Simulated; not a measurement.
# Stack of Ti2CCl2 MXene under Ti2CO2 MXene, upper layer turned by 180° in a perpendicular field, part 2 of 2

What dipole does a perpendicular field induce in the stack of Ti2CCl2 MXene under Ti2CO2 MXene, upper layer turned by 180°? A positive field points along +c.

Plane-wave DFT, PBEsol-D3(BJ), built-in PAW.

So far. Step 9 (Response, atoms held): The induced dipole is that of a conductor 13.79 Å thick. Step 10 (Field on, atoms free, field 0.1 V/Å): The dipole is 0.0119 e·Å, 0.0618 e·Å from its value without field.

## 11. Relaxing in the field, field -0.1 V/Å

The opposite sign, again from the field-free geometry; the difference of the two cancels what relaxes without a field.

The input, input.yaml:

```yaml
crystal:
  lattice:
    - [3.058748885, 0.0, 0.0]
    - [-1.5293744425, 2.6489542382, 0.0]
    - [0.0, 0.0, 30.5414238138]
  atoms:
    - { symbol: Cl, position: [0.3333333333, 0.6666666667, 0.2946817429] }
    - { symbol: Ti, position: [0.6666666667, 0.3333333333, 0.3499435454] }
    - { symbol: C, position: [0.0, 0.0, 0.3864643763] }
    - { symbol: Ti, position: [0.3333333333, 0.6666666667, 0.4231987161] }
    - { symbol: Cl, position: [0.6666666667, 0.3333333333, 0.4776530833] }
    - { symbol: O, position: [0.0, 0.0, 0.563868929] }
    - { symbol: Ti, position: [0.6666666667, 0.3333333333, 0.5929528332] }
    - { symbol: C, position: [0.3333333333, 0.6666666667, 0.6346005101] }
    - { symbol: Ti, position: [0.0, 0.0, 0.6767004521] }
    - { symbol: O, position: [0.6666666667, 0.3333333333, 0.7053182571] }
kpoints:
  mp_grid: { grid: [12, 12, 1] }
hamiltonian:
  xc: pbesol
  dispersion: d3bj
scf:
  occupations: { method: fermi_dirac, width: 0.05 }
  convergence: { dr2_threshold: 1.0e-10 }
efield:
  axis: 3
  dipole_correction: true
  ramp_position: 0.97
  ramp_width: 0.06
  amplitude: -0.1
relax:
  f_tol: 0.001
  max_steps: 60
output:
  write_potential: true
  write_density: true
  volumetric_format: npy
```

Launch:

```sh
$ dft run input.yaml --threads 4 --pin off --max-ram 6144MiB --backend cpu --events-out ev --progress --plain --runs-dir out
```

The job ended after 35 s (4 threads of Arm Neoverse V2, shared host; peak memory 0.68 GiB).

No atom moved by 0.005 Å in the relaxation.

Numbers from this step:

```
energy at zero smearing : -13647.4096 eV
dipole along the normal : -0.1146 e·Å
```

The relaxation took 5 steps and lowered the energy by 6.8e-5 eV; the largest force on the free atoms ends at 1.1e-4 eV/Å.

The dipole is -0.115 e·Å, -0.0647 e·Å from its value without field.

## 12. Response, atoms relaxed

This step: plane-wave DFT, PBEsol-D3(BJ), built-in PAW; response to a field along the normal, atoms relaxed.

The same analysis on the two relaxed runs holds the ionic part too; their mesh is coarser, so small differences from the held value can come from that.

Numbers from this step:

| Item | Value |
| --- | --- |
| equivalent conductor thickness p/(ε₀AE) | 14.12 Å |

Dipole of the cell against applied field:

```
applied field (V/Å)  dipole of the cell (e·Å)
            -0.1000                    -0.115
             0.1000                    0.0119
```

Local field over the applied field, running mean. From the potentials at -0.1 and 0.1 V/Å; running mean over 2.5 Å. The local field over applied field by z:

z (Å), local field over applied field and a bar from the least value:
```
      4.5      0.999 ##############################
      5.0      0.998 ##############################
      5.5      0.994 ##############################
      6.0      0.981 ##############################
      6.5      0.940 ############################
      7.0      0.819 #########################
      7.5      0.684 ######################
      8.0      0.571 ###################
      8.5      0.424 ###############
      9.0      0.255 ##########
      9.5      0.146 #######
     10.0      0.052 #####
     10.5     -0.008 ###
     11.0     -0.036 ##
     11.5     -0.015 ###
     12.0      0.007 ####
     12.5      0.040 ####
     13.0      0.028 ####
     13.5     -0.002 ###
     14.0     -0.022 ###
     14.5     -0.005 ###
     15.0     -0.007 ###
     15.5      0.002 ###
     16.0      0.003 ###
     16.5     -0.002 ###
     17.0      0.005 ####
     17.5     -0.007 ###
     18.0     -0.014 ###
     18.5      0.068 #####
     19.0      0.070 #####
     19.5     -0.038 ##
     20.0     -0.127 
     20.5      0.047 #####
     21.0      0.059 #####
     21.5      0.159 ########
     22.0      0.429 ###############
     22.5      0.721 #######################
     23.0      0.733 #######################
     23.5      0.854 ##########################
     24.0      0.966 #############################
     24.5      0.991 ##############################
     25.0      0.997 ##############################
     25.5      0.999 ##############################
     26.0      1.000 ##############################
```

Electrons, planar mean, per unit field. The induced electron density by z:

```
z (Å)  induced electron density (e/Å³ per V/Å)
  4.5                                   2.2e-6
  5.0                                   6.4e-6
  5.5                                   2.2e-5
  6.0                                   7.3e-5
  6.5                                   2.4e-4
  7.0                                   8.0e-4
  7.5                                  0.00245
  8.0                                  0.00632
  8.5                                  0.00735
  9.0                                  0.00126
  9.5                                 -0.00635
 10.0                                  -0.0135
 10.5                                  -0.0105
 11.0                                   0.0155
 11.5                                  0.00439
 12.0                                  0.00103
 12.5                                 -0.00228
 13.0                                  0.00131
 13.5                                  0.00211
 14.0                                 -0.00139
 14.5                                   1.9e-4
 15.0                                  0.00123
 15.5                                  0.00114
 16.0                                  -9.6e-5
 16.5                                 -0.00227
 17.0                                 -0.00466
 17.5                                  0.00357
 18.0                                  0.00126
 18.5                                  0.00279
 19.0                                  0.00104
 19.5                                 -0.00213
 20.0                                  -0.0130
 20.5                                 -0.00904
 21.0                                   0.0362
 21.5                                  0.00837
 22.0                                  -0.0243
 22.5                                 -0.00649
 23.0                                 -0.00165
 23.5                                  -4.4e-4
 24.0                                  -1.2e-4
 24.5                                  -3.3e-5
 25.0                                  -8.3e-6
 25.5                                  -2.8e-6
```

The induced dipole is that of a conductor 14.12 Å thick.

## 13. The same run with other settings: efield.amplitude = -0.3 and efield.ramp_width = 0.04

This step: plane-wave DFT, PBEsol-D3(BJ), built-in PAW.

A run with a changed input: it repeats the earlier run at 0.03 V/Å with efield.amplitude from 0.03 to -0.3 and efield.ramp_width from 0.06 to 0.04.

input.yaml: that of step 11 with these lines changed.

```diff
@@ -17,3 +17,6 @@
 kpoints:
-  mp_grid: { grid: [12, 12, 1] }
+  mp_grid: { grid: [18, 18, 1] }
+  band_path:
+    path: [[0, 0, 0], [0.5, 0, 0], [0.33333333, 0.33333333, 0], [0, 0, 0]]
+    npoints: 16
 hamiltonian:
@@ -28,7 +31,4 @@
   ramp_position: 0.97
-  ramp_width: 0.06
-  amplitude: -0.1
-relax:
-  f_tol: 0.001
-  max_steps: 60
+  ramp_width: 0.04
+  amplitude: -0.3
 output:
```

The job ended after 34 s (4 threads; peak memory 0.88 GiB).

This step gave:

* energy at zero smearing: -13647.4568 eV
* dipole along the normal: -0.2352 e·Å

Electronic bands along the path, in eV, zero at the Fermi level:

```
  point  band 38  band 39  band 40  band 41  band 42  band 43  band 44  band 45
      Γ    -1.32    -0.42    -0.42     0.00     0.00     0.03     0.22     0.22
halfway    -2.53    -1.86    -1.63    -1.17     0.24     0.86     1.01     1.10
      M    -2.53    -2.12    -2.07    -2.01     0.01     1.30     1.74     1.76
halfway    -3.27    -2.81    -2.43    -0.77     0.48     1.24     1.40     1.54
      K    -3.22    -3.10    -3.04     0.50     0.75     1.02     1.13     1.15
halfway    -3.04    -2.51    -1.79    -0.47     0.04     0.38     1.26     1.36
      Γ    -1.32    -0.42    -0.42     0.00     0.00     0.03     0.22     0.22
```

```csv
quantity,this run,earlier run,difference
dipole along the normal (e·Å),-0.2352,-0.03137,-0.20
```

The applied field differs, and the slope found earlier predicts a dipole of -0.235 e·Å; this run gives -0.235 e·Å, in line with it.

## 14. A changed input

Another changed input: it repeats the earlier run at 0.03 V/Å with efield.amplitude from 0.03 to -0.05 and efield.dipole_correction from true to false.

input.yaml: that of step 13 with these lines changed.

```diff
@@ -29,6 +29,6 @@
   axis: 3
-  dipole_correction: true
+  dipole_correction: false
   ramp_position: 0.97
-  ramp_width: 0.04
-  amplitude: -0.3
+  ramp_width: 0.06
+  amplitude: -0.05
 output:
```

Elapsed: 32 s, on 4 threads; peak memory 0.89 GiB.

```
                     quantity  this run  earlier run  difference
dipole along the normal (e·Å)   -0.1473     -0.03137       -0.12
```

The applied field differs, and the slope found earlier predicts a dipole of -0.0808 e·Å; this run gives -0.147 e·Å, 0.067 e·Å less.

With the dipole correction off, the periodic images add a field of their own to the typed one.

These numbers are not those of the isolated slab.

## 15. Results

| Item | Value |
| --- | --- |
| gap without field | none |
| work function, upper face | 5.42 eV |
| step between the vacuum levels | 1.11 eV |
| equivalent conductor thickness, atoms held | 13.8 Å |
| equivalent conductor thickness, atoms relaxed | 14.1 Å |

The induced dipole equals that of a perfect conductor 13.79 Å thick, while the outer atoms lie 12.54 Å apart. The two faces differ: the vacuum level above lies 1.11 eV higher than the one below. Letting the atoms follow the field adds 0.33 Å to the equivalent conductor thickness: the ionic part of the response. There is no gap over 0.03 eV, with or without the field. The main runs have no spin polarisation; a magnetic state could lie lower and would change these results. The MXene's terminations sit over the metal atoms of its far layer; the site over carbon or nitrogen, which some compounds prefer, was not run. With this functional, D3(BJ) tends to leave the relaxed cell short of measured lattice constants, by some per cent.

[Logs are printed without paths, hosts, clocks, repeated set-up lines and the standing remarks that a program may print on its own settings, such as how far it seeks lower states.]

[Hosts, paths, dates, database ids (printed as entryN), source tags and the programs' standing remarks are cut or masked in the printed files.]

[Maps of the electrostatic potential energy from the program leave out the sawtooth potential of an applied field or a dipole correction, so their vacuum need not be flat; planar profiles and work functions include it.]
